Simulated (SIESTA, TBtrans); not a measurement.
# 3 layers of VN(001) between V(100) leads (relaxed at zero bias, lead layers held): electron transport, part 3 of 3

Which level of theory is enough for the transmission of 3 layers of VN(001) between V(100) leads (relaxed at zero bias, lead layers held)? The current runs along the third cell vector; the first and last atoms are layers of the leads.

SIESTA 5.4.2 and TBtrans 5.4.2; PBE, numerical atomic orbitals (DZP), PseudoDojo norm-conserving files converted to PSML; other levels are named step by step (the session's first sound run).

So far, conductance (G₀): step 5 (T(E) at 0 V, case PBE, DZP, periodic) 0.476. Also open channels of the lead: step 5 2.54.

### 6. Self-consistent junction, 0 V, case basis SZP

This step: PBE, numerical atomic orbitals (SZP), PseudoDojo norm-conserving files converted to PSML; periodic run of the junction (SIESTA 5.4.2).

Changed here: basis SZP. A smaller basis is cheaper as a rule and a larger one more complete; the conductance shows what that is worth. The electrode was run again at this level first.

DEV.fdf

```
SystemLabel DEV
NumberOfAtoms 23
NumberOfSpecies 2
%block ChemicalSpeciesLabel
  1 23 V
  2 7 N
%endblock ChemicalSpeciesLabel
LatticeConstant 1.0 Ang
%block LatticeVectors
  2.990000 0.000000 0.000000
  0.000000 2.990000 0.000000
  0.000000 0.000000 32.180000
%endblock LatticeVectors
AtomicCoordinatesFormat Ang
%block AtomicCoordinatesAndAtomicSpecies
  0.000000 0.000000 0.747500 1
  1.495000 1.495000 2.242500 1
  0.000000 0.000000 3.737500 1
  1.495000 1.495000 5.232500 1
  0.000000 0.000000 6.727500 1
  1.495000 1.495000 8.222500 1
  -0.000000 -0.000000 9.810534 1
  1.495000 1.495000 11.316079 1
  1.495000 1.495000 13.266802 2
  0.000000 -0.000000 13.273793 1
  -0.000000 -0.000000 15.339147 2
  1.495000 1.495000 15.321577 1
  1.495000 1.495000 17.390871 2
  0.000000 0.000000 17.433768 1
  1.495000 1.495000 19.343524 1
  0.000000 0.000000 20.834573 1
  1.495000 1.495000 22.377637 1
  0.000000 0.000000 23.957500 1
  1.495000 1.495000 25.452500 1
  0.000000 0.000000 26.947500 1
  1.495000 1.495000 28.442500 1
  0.000000 0.000000 29.937500 1
  1.495000 1.495000 31.432500 1
%endblock AtomicCoordinatesAndAtomicSpecies
XC.Functional GGA
XC.Authors PBE
PAO.BasisSize SZP
PAO.EnergyShift 0.01 Ry
PAO.SplitNorm 0.15
Mesh.Cutoff 300 Ry
ElectronicTemperature 300 K
Spin non-polarized
MaxSCFIterations 200
SCF.MustConverge true
SCF.DM.Tolerance 0.0001
SCF.H.Tolerance 0.001 eV
SCF.Mixer.Method Pulay
SCF.Mixer.Weight 0.05
SCF.Mixer.History 10
WriteMullikenPop 1
%block kgrid.MonkhorstPack
  10 0 0 0.0
  0 10 0 0.0
  0 0 2 0.0
%endblock kgrid.MonkhorstPack
%block TS.Elecs
  Left
  Right
%endblock TS.Elecs
%block TS.Elec.Left
  HS ELEC.TSHS
  DM-init bulk
  chemical-potential Left
  semi-inf-direction -A3
  electrode-position 1
  bulk true
  Eta 0.0001 eV
  Out-of-core true
  tbt.Out-of-core false
%endblock TS.Elec.Left
%block TS.Elec.Right
  HS ELEC.TSHS
  DM-init bulk
  chemical-potential Right
  semi-inf-direction +A3
  electrode-position end -1
  bulk true
  Eta 0.0001 eV
  Out-of-core true
  tbt.Out-of-core false
%endblock TS.Elec.Right
%block TS.ChemPots
  Left
  Right
%endblock TS.ChemPots
%block TS.ChemPot.Left
  mu V/2
  contour.eq
    begin
      C-Left
      T-Left
    end
%endblock TS.ChemPot.Left
%block TS.Contour.C-Left
  part circle
  from -90.0 eV + V/2 to -10 kT + V/2
  points 40
  method g-legendre
%endblock TS.Contour.C-Left
%block TS.Contour.T-Left
  part tail
  from prev to inf
  points 10
  method g-fermi
%endblock TS.Contour.T-Left
%block TS.ChemPot.Right
  mu -V/2
  contour.eq
    begin
      C-Right
      T-Right
    end
%endblock TS.ChemPot.Right
%block TS.Contour.C-Right
  part circle
  from -90.0 eV - V/2 to -10 kT - V/2
  points 40
  method g-legendre
%endblock TS.Contour.C-Right
%block TS.Contour.T-Right
  part tail
  from prev to inf
  points 10
  method g-fermi
%endblock TS.Contour.T-Right
TS.Elecs.Neglect.Principal true
TS.Contours.Eq.Pole 2.5 eV
%block TS.Contours.nEq
  neq
%endblock TS.Contours.nEq
%block TS.Contour.nEq.neq
  part line
  from -|V|/2 - 5 kT to |V|/2 + 5 kT
  delta 0.02 eV
  method mid-rule
%endblock TS.Contour.nEq.neq
Diag.ParallelOverK true
SaveElectrostaticPotential true
DM.UseSaveDM true
SolutionMethod diagon
TS.HS.Save true
```

Launch:

```sh
$ OMP_NUM_THREADS=1 mpirun -n 4 siesta DEV.fdf > szp.scf0.out
```

Output:

```text
[...]
initatomlists: Number of atoms, orbitals, and projectors:     23   287   384
siesta: k-grid: Number of k-points = 116
Attempting to read DM from file... Failed...
InitMesh: MESH = 32 x 32 x 360 = 368640
[...]
iscf     Eharris(eV)        E_KS(eV)     FreeEng(eV)     dDmax    Ef(eV) dHmax(eV)
[...]
scf:   38   -41000.549065   -41000.549063   -41000.616298  0.000027 -5.978433  0.001262
   scf:   39   -41000.549094   -41000.549078   -41000.616300  0.000108 -5.978348  0.001690
   scf:   40   -41000.549077   -41000.549077   -41000.616300  0.000012 -5.978372  0.001408
   scf:   41   -41000.549079   -41000.549078   -41000.616300  0.000011 -5.978363  0.000863
[...]
SCF Convergence by DM+H criterion
max |DM_out - DM_in|         :     0.0000112697
max |H_out - H_in|      (eV) :     0.0008633609
SCF cycle converged after 41 iterations
siesta:         Total =  -41000.549078
siesta:         Fermi =      -5.978363
Job completed
```

Run time: 2.9 min. Hardware: 4 MPI ranks of Arm Neoverse V1, shared host; peak memory 1 GiB.

Numbers from this step:

* free energy: -41000.6163 eV
* Fermi energy: -5.978 eV
* orbitals: 287
* lead step: 0.03542 eV

Counted from each run's Fermi level, the end layer's on-site energies lie 0.035 eV from those of the bulk electrode, a small step on average.

### 7. T(E) at 0 V, case basis SZP

This step: PBE, numerical atomic orbitals (SZP), PseudoDojo norm-conserving files converted to PSML; Hamiltonian of the periodic cell between leads' self-energies (TBtrans 5.4.2).

TBT.fdf

```
TS.Voltage 0 eV
TBT.HS DEV.TSHS
%block TBT.k
  18 0 0 0.0
  0 18 0 0.0
  0 0 1 0.0
%endblock TBT.k
%block TBT.Contour.line
  from -1.02 eV to 1.02 eV
  delta 0.04 eV
  method mid-rule
%endblock TBT.Contour.line
TBT.T.Bulk true
TBT.DOS.Gf true
TBT.T.Eig 0
TBT.Elecs.Eta 0.0001 eV
%include DEV.fdf
```

Launch:

```sh
$ OMP_NUM_THREADS=1 mpirun -n 4 tbtrans TBT.fdf > szp.tbt0.out
```

Output:

```text
[set-up: chosen lines alone; mixer, timer, moment and ruler lines and repeats of a warning are left out throughout]
                           *  WELCOME TO TBtrans  *
reinit: Reading from file TBT.fdf
reinit: System Label: DEV
tbt: Number of transport k-points = 164
tbt: Electronic temperature (reference)             =  300.0000 K
tbt: No applied bias
tbt:           >> Electrodes <<
tbt: >> Left
tbt:   Chemical shift                               =    0.000000 eV
tbt:   Electronic temperature                       =  300.000000 K
[...]
tbt:   Chemical shift                               =    0.000000 eV
tbt:   Electronic temperature                       =  300.000000 K
tbt:   Electrode self-energy imaginary Eta          =  0.1000E-03 eV
ts:              >> TBtrans contour <<
 Left principal cell is perfect!
 Right principal cell is perfect!
Region (11): [A]-device
  [ 7 -- 17 ]
  [ 1 -- 6 ]
  [ 18 -- 23 ]
  [ 14 -- 17 ]
Region (3): [TRI] device region
tbt: [memory] sum of electrode and sparse: 7.485 MB
tbt: Estimated file size of DEV.TBT.nc: 9.263 MB
[...]
Currents (ensure entire Fermi function window):
Left -> Right, V [V] / I [A]:  0.00000     V /  0.00000     A
Left -> Right, V [V] / P [W]:  0.00000     V /  0.00000     W
```

It took 1.8 min on 4 MPI ranks; peak memory 0.2 GiB.

This step gave:

```
transmission at the Fermi level : 0.4730
open channels of the lead       : 2.562
conductance                     : 0.4718 G₀
conductance per area            : 4.09e14 S/m²
```

One spin. The transmission by energy, zero at the Fermi level:

| energy (eV) | transmission |
| --- | --- |
| -1.000 | 0.429 |
| -0.920 | 0.502 |
| -0.800 | 0.546 |
| -0.720 | 0.568 |
| -0.600 | 0.649 |
| -0.520 | 0.565 |
| -0.440 | 0.562 |
| -0.320 | 0.446 |
| -0.240 | 0.433 |
| -0.160 | 0.446 |
| -0.040 | 0.472 |
| 0.000 | 0.473 |
| 0.040 | 0.496 |
| 0.160 | 0.430 |
| 0.240 | 0.425 |
| 0.320 | 0.423 |
| 0.440 | 0.117 |
| 0.520 | 0.102 |
| 0.600 | 0.168 |
| 0.720 | 0.147 |
| 0.800 | 0.206 |
| 0.880 | 0.267 |
| 0.920 | 0.210 |
| 1.000 | 0.244 |

The conductance is 0.472 G0, 0.88 % under that of the case PBE, DZP, periodic. The layers next to the electrodes carry up to 2.7 times the density of states of their neighbours, as a mean over the energy window, which a clean join to the bulk electrodes would not give, so these densities of states aren't the junction's own. In two junctions of this kind that were run again with their own Hamiltonian in the electrode layers, the excess vanished and the conductance moved by 4 and 5 % (one of them with a smaller broadening too); single k-points can move more. Per area that is a resistance of 0.00245 Ω µm², or 1.98 fΩ m² once the contact resistance of the lead's 2.504 channels (thermal mean) is taken off.

### 8. Levels compared

This step: transmission of one junction over levels of basis, functional and code, with cost (SIESTA post-processed).

The levels are set side by side. They share one geometry, unless a row names other leads, so they differ by the settings that each row names.

Times from shared hosts. Ladder, by row:

| level | program | T at E_F, sum over listed spins | conductance (G0) | r.m.s. of T(E) from the first row | core-minutes, all zero-bias steps |
| --- | --- | --- | --- | --- | --- |
| PBE, DZP, periodic | TBtrans | 0.493 | 0.476 | 0 | 50.27 |
| basis SZP | TBtrans | 0.473 | 0.4718 | 0.03645 | 20.1 |

1e-10 stands for smaller values and for energies where a level's lead has no channel. Table of transmission by energy, zero at the Fermi level:

| energy (eV) | PBE, DZP, periodic | basis SZP |
| --- | --- | --- |
| -1.000 | 0.432 | 0.429 |
| -0.920 | 0.434 | 0.502 |
| -0.880 | 0.440 | 0.488 |
| -0.800 | 0.528 | 0.546 |
| -0.720 | 0.560 | 0.568 |
| -0.640 | 0.631 | 0.630 |
| -0.600 | 0.618 | 0.649 |
| -0.520 | 0.571 | 0.565 |
| -0.440 | 0.471 | 0.562 |
| -0.360 | 0.494 | 0.454 |
| -0.320 | 0.433 | 0.446 |
| -0.240 | 0.455 | 0.433 |
| -0.160 | 0.468 | 0.446 |
| -0.120 | 0.474 | 0.450 |
| -0.080 | 0.511 | 0.443 |
| -0.040 | 0.486 | 0.472 |
| 0.000 | 0.493 | 0.473 |
| 0.040 | 0.439 | 0.496 |
| 0.120 | 0.449 | 0.457 |
| 0.160 | 0.420 | 0.430 |
| 0.240 | 0.404 | 0.425 |
| 0.320 | 0.397 | 0.423 |
| 0.360 | 0.213 | 0.314 |
| 0.440 | 0.115 | 0.117 |
| 0.520 | 0.151 | 0.102 |
| 0.600 | 0.128 | 0.168 |
| 0.640 | 0.138 | 0.145 |
| 0.720 | 0.175 | 0.147 |
| 0.800 | 0.255 | 0.206 |
| 0.840 | 0.271 | 0.222 |
| 0.880 | 0.265 | 0.267 |
| 0.920 | 0.251 | 0.210 |
| 1.000 | 0.212 | 0.244 |

### 9. Summary of results

```json
{
 "conductance, PBE, DZP, periodic": "0.476 G₀",
 "conductance, basis SZP": "0.472 G₀",
 "largest force component left on a free atom in the relaxation shown, at its settings": "0.0373 eV/Å"
}
```

**Reading.** The conductance is 0.476 G0 by PBE, DZP, periodic and spans 0.472 (basis SZP) to 0.476 G0 (PBE, DZP, periodic) over the 2 levels of the ladder counted here; side tests aren't counted. So the choice hardly matters here. In the case PBE, DZP, periodic the junction passes 19 % of what the lead's channels allow. Among rungs that give a conductance the cost spans 20 to 50 core-minutes on shared hosts, where costs within about 30 % count as alike and the number of cycles enters too; among the ladder's rungs the cheapest within 10 % of the conductance by PBE, DZP, periodic is basis SZP, a match at the Fermi level that need not hold over the whole curve. In the case PBE, DZP, periodic T(E) doesn't run one way near the Fermi level; it lies from 0.44 to 0.51 within 0.08 eV. The transverse mesh and the energy step were not refined, so the conductance is not shown to be converged. The join to the bulk electrodes is poor in 1 of the transmission runs shown, as the density of states beside them shows, so differences of a few per cent between cases aren't significant. The film is strained to the lead's lattice, with one termination and registry. Of the session's 8 records, 1 is not shown: repeated electrode runs and relaxations, cycles of the same form as earlier ones, some side tests of settings, or summaries that rest on unsound runs.

[Logs are printed without paths, hosts, clocks, repeated set-up lines and the standing remarks that a program may print on its own settings, such as how far it seeks lower states.]

[Hosts, paths, dates, database ids (printed as entryN), source tags and the programs' standing remarks are cut or masked in the printed files.]

[The hand estimate by Mott's formula is printed only where it lies within 25 % of the full integral.]
